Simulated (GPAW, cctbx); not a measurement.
## Bonding in NaSrSCl as X-rays see it

Aim: compute the bonding part of the density of NaSrSCl, find which reflections carry it, and see how it biases an ordinary refinement.

The cell comes from substitution in a known structure type and wasn't matched to any measured phase. All numbers below are calculated.

## 1. Find the equilibrium geometry

The density hangs on the geometry, so cell and atoms are relaxed first, with the symmetry held. The cutoff is set higher than for the density because stress converges slowly with plane waves.

Settings: GPAW 26.7.0, PBE, 570 eV, 4×4×2 k-points (along the axes of the calculation cell), Fermi–Dirac width 0.05 eV, BFGS to 0.03 eV/Å.

```text
cell
1.0
     4.312000000    0.000000000    0.000000000
     0.000000000    4.312000000    0.000000000
     0.000000000    0.000000000    9.806000000
Sr Cl S Na
2 2 2 2
Direct
0.500000000 0.000000000 0.155300000
0.000000000 0.500000000 0.844700000
0.000000000 0.000000000 0.000000000
0.500000000 0.500000000 0.000000000
0.500000000 0.000000000 0.693200000
0.000000000 0.500000000 0.306800000
0.000000000 0.000000000 0.500000000
0.500000000 0.500000000 0.500000000
```

```console
$ OMP_NUM_THREADS=1 mpirun -n 4 gpaw python run.py > gpaw.log
```

```text
BFGS:    0      -29.820985        3.214226
BFGS:    1      -30.161599        2.619480
BFGS:    2      -30.876213        0.858566
BFGS:    3      -31.061215        0.740680
...
BFGS:   12      -31.277498        0.112687
BFGS:   13      -31.282373        0.064005
BFGS:   14      -31.283473        0.017366
cell  4.5043 4.5043 10.0833  90.00 90.00 90.00
volume 204.579 A^3, largest force 0.015 eV/A, largest stress 0.11 GPa
```

The cell moved far, while the k-mesh and basis were chosen for the start, so the final shape may be somewhat biased.

After 14 steps the volume has changed by +12.2 % and the energy by -1.462 eV; the largest stress left is 0.11 GPa. It took 3.5 min on 4 cores of Arm Neoverse V1 (shared host), peak memory 1.4 GiB.

Relaxed structure: P4/nmm (no. 129, origin choice 1), a = 4.5043 Å, b = 4.5043 Å, c = 10.0833 Å, α = 90.00°, β = 90.00°, γ = 90.00°.

```
atom  mult.    x  y       z
 Sr1      2  1/2  0  0.1830
 Cl1      2    0  0       0
  S1      2  1/2  0  0.6676
 Na1      2    0  0     1/2
```

## 2. The all-electron density

X-rays see the whole electron density, so the PAW density is rebuilt with its core regions. Subtracting spherical free atoms from the same code cancels the cores and leaves the deformation density Δρ, the part due to bonding.

Settings: PBE, 450 eV, 4×4×2 k-points (along the axes of the calculation cell), Fermi–Dirac width 0.05 eV; primitive cell of 8 atoms.

```console
$ OMP_NUM_THREADS=1 mpirun -n 4 gpaw python run.py > gpaw.log
```

```text
|iter:   1|       0s |  -32.380470 | -0.29 |       |
|iter:   2|       1s |  -32.179231 | -1.94 | -1.14 |
|iter:   3|       2s |  -31.296904 | -1.45 | -1.19 |
...
|iter:   7|       7s |  -31.219732c| -5.46 | -3.09 |
|iter:   8|       8s |  -31.219755c| -6.49 | -3.55 |
|iter:   9|       9s |  -31.219756c| -7.67c| -4.23c|
```

```text
grid (48, 48, 100)  electrons 164.000  moved by bonding 1.745 e
deformation density beyond 0.5 A of the nuclei: max 0.083, min -0.043 e/A^3
atom        x       y       z   Voronoi charge  moment
Sr1    0.5000  0.0000  0.1830      0.327       0.00
Sr2    0.0000  0.5000  0.8170      0.327       0.00
Cl3    0.0000  0.0000  0.0000     -0.105       0.00
Cl4    0.5000  0.5000  0.0000     -0.105       0.00
S 5    0.5000  0.0000  0.6676     -0.452       0.00
S 6    0.0000  0.5000  0.3324     -0.452       0.00
Na7    0.0000  0.0000  0.5000      0.230       0.00
Na8    0.5000  0.5000  0.5000      0.230       0.00
mean inner potential of superposed free atoms 12.672 V
total magnetic moment 0.000 muB
```

Deformation density in a plane through the shortest contact of the S atom at the origin, in 0.01 e/Å³ (clipped at ±99); x from -1.6 to 4.4 Å, y from 2.4 down to -2.4 Å:

```text
 -1  -1   .  -1  -2  -2  -2  -2  -3  -3  -3  -2  -2  -2  -2  -2
 -1  -2  -1  -1  -1  -1  -1  -2  -2  -3  -3  -2  -2  -2  -2  -2
 -1  -1   0   1   2   2   1   0  -1  -2  -2  -2  -2  -1  -1  -2
 -1   1   3   4   5   5   3   1  -1  -2  -2  -2  -2  -1  -1  -2
  0   2   4   5   4   6   6   3   0  -1  -2  -2  -2  -2  -1  -2
  1   3   4  -1   .   0   6   5   1  -1  -1   .  -1  -2  -2  -2
  1   3   3   .   .   .   4   5   1  -1   .   .   .  -2  -2  -2
  0   2   3   0   .  -1   4   4   1  -1  -1   .  -1  -2  -2  -2
  0   1   2   3   3   4   4   2   0  -1  -2  -1  -1   0   0  -1
 -1   0   1   2   3   3   2   0  -1  -1  -1   1   2   3   2   1
 -1  -1   0   0   1   0   0  -1  -1  -1   1   3   5   6   5   4
 -1  -1  -1  -1  -1  -1  -2  -2  -1   0   3   4   3   3   5   6
 -2  -1  -1  -1  -1  -1  -2  -2  -1   1   3   4  -2   .  -1   5
```

Atoms in or within 0.15 Å of the plane: S (0.0, 0.0), Na (2.8, 0.0) Å. Dots mark points within about 0.45 Å of a nucleus; large values next to them are atomic features.

S gains most (-0.45 e) and Sr loses most (+0.33 e), which isn't the order of electronegativity: valence and coordination count too, and Voronoi cells cut space at the midplane whatever the atoms' sizes. Such charges fall far short of formal ones, since overlapping free atoms already put density on their neighbours. Along the shortest contact from the S atom at the map's origin, S–Na at 2.82 Å, Δρ is +0.03 e/Å³ at the midpoint and highest, +0.05, 1.03 Å from S (points within 0.5 Å of a nucleus left out): little piles up between the atoms. At the midpoints of other shortest contacts it is +0.02 (Sr–Cl, 2.91 Å), 0.00 (Cl–Cl, 3.19 Å) and -0.01 (Na–Na, 3.19 Å) e/Å³. Point values carry grid noise of about 0.01 e/Å³. The run needed 9 iterations, 16 s.

## 3. Structure factors

The Fourier components of Δρ, added to those of the free atoms, give the static X-ray structure factors; the Mott–Bethe relation turns them into the Fourier components V of the potential that fast electrons feel.

```text
static structure factors of the conventional cell: F in electrons, V (Mott-Bethe) in volts
   h  k  l      d  |F| table  |F| free   |F| DFT   change   |V| free  |V| DFT  change %
   0  0  1 10.0833    26.639    26.672    26.678    0.007     1.233    1.218     -1.2
   0  0  2  5.0416    10.360    10.449    10.290   -0.159     0.272    0.363     33.2
   1  0  1  4.1126    37.580    37.680    37.119   -0.561     1.471    1.684     14.4
   0  0  3  3.3611    26.966    26.971    26.238   -0.733     0.370    0.555     50.2
   1  0  2  3.3590    69.770    69.829    70.484    0.655     3.639    3.473     -4.6
   1  1  0  3.1850    43.861    43.926    44.034    0.108     1.835    1.811     -1.3
   1  1  1  3.0371     5.184     5.127     4.653   -0.474     0.395    0.298    -24.8
   1  0  3  2.6938    18.171    18.164    18.319    0.155     0.704    0.678     -3.6
   1  1  2  2.6927    94.447    94.428    94.790    0.362     4.630    4.571     -1.3
   0  0  4  2.5208    23.304    23.257    23.421    0.163     1.252    1.228     -1.9
   1  1  3  2.3119    41.285    41.322    41.611    0.289     1.330    1.296     -2.6
   2  0  0  2.2521   117.992   117.961   117.982    0.022     5.232    5.230     -0.0
   1  0  4  2.1998    75.583    75.587    75.466   -0.120     3.035    3.048      0.4
   2  0  1  2.1980    19.754    19.838    19.971    0.133     0.798    0.784     -1.8
```

The largest X-ray change is -0.73 e on 003, 2.7 % of |F|. For electrons V goes as (Z − F)/g², so a change of F counts against Z − F, which is small at low angle and wherever the atoms' terms cancel: |V| of 003 moves by +50.2 % (0.37 to 0.56 V) against -2.7 % in |F|. The tabulated Hartree–Fock atoms differ from the free DFT atoms by up to 0.10 e, so the choice of reference atom matters too.

## 4. Convergence

Cutoff and k-mesh: one is changed at a time, to find what the result needs.

```
         run  ΔF 003 (e)  ΔF 102 (e)  ΔF 101 (e)  q(S) (e)  moved (e)   time
450 eV 4×4×2      -0.733      +0.655      -0.561    -0.452      1.745   16 s
250 eV 4×4×2      -0.734      +0.651      -0.562    -0.450      1.708  9.6 s
350 eV 4×4×2      -0.731      +0.655      -0.560    -0.453      1.735   11 s
750 eV 4×4×2      -0.733      +0.655      -0.560    -0.453      1.758   26 s
450 eV 2×2×1      -0.723      +0.679      -0.591    -0.472      1.795  8.4 s
450 eV 3×3×2      -0.732      +0.659      -0.566    -0.455      1.753   11 s
```

Within 0.01 e of the base on all three: 250 eV 4×4×2, 350 eV 4×4×2, 450 eV 3×3×2 and 750 eV 4×4×2. The largest error, 0.030 e, comes with 450 eV 2×2×1. Times are from shared hosts.

## 5. Refining ordinary atoms against data with bonding

Routine crystallography fits spherical atoms. To see the bias, intensities are simulated from tabulated atoms plus the DFT change ΔF, so that bonding alone can misfit (9196 reflections of the full sphere, merged to the counts below, to 0.45 Å, 1.5 % proportional noise plus counting noise, assumed isotropic U as listed, Δρ smeared by the mean U) and refined with cctbx over different ranges.

```
                    range  data      R1  GooF  U Sr1 (true 0.0046)  U Cl1 (true 0.0061)  U S1 (true 0.0062)  U Na1 (true 0.0068)  largest shift (Å)  Δρ max, min (e/Å³)
                 all data   744  0.0044  0.99               0.0046               0.0061              0.0062               0.0068             0.0003         0.16, -0.19
 low resolution, d > 0.84   137  0.0041  1.26               0.0047               0.0062              0.0063               0.0069             0.0003         0.09, -0.09
     high order, d < 0.75   558  0.0046  0.90               0.0046               0.0061              0.0062               0.0068             0.0002         0.16, -0.18
occupancies free, d > 0.7   226  0.0039  1.14               0.0046               0.0062              0.0062               0.0068             0.0005         0.12, -0.12
```

With all data GooF is 0.99, so at this noise the bonding hardly shows; the top residual peak, near noise level, lies 0.70 Å from S and 2.17 Å from Na. No U is off by more than 3 s.u. at low resolution. With Sr1 held at 1 and the scale free, the other occupancies refine to Cl1 1.002(0.002), S1 0.999(0.002) and Na1 0.999(0.002), within three s.u. of full.

## 6. Answer

Bonding moves 1.75 e in the primitive cell of NaSrSCl and changes the structure factors of the conventional cell in the table above by at most 0.73 e (003, 2.7 %), and among reflections above 2 % of the strongest by up to 9.2 % (111). The shortest bond, S–Na, has Δρ = +0.03 e/Å³ at its midpoint. Within 0.01 e of the base on all three: 250 eV 4×4×2, 350 eV 4×4×2, 450 eV 3×3×2 and 750 eV 4×4×2. The largest error, 0.030 e, comes with 450 eV 2×2×1. With all data GooF is 0.99, so at this noise the bonding hardly shows. Limits: static density, frozen cores, no spin–orbit coupling.

[Outputs are excerpts: Python notices, other lines and further rows are left out; steps that failed or that the build refused (PBEsol, TPSS) are not shown.]

[Logs are printed without paths, hosts, clocks, repeated set-up lines and the standing remarks that a program may print on its own settings, such as how far it seeks lower states.]
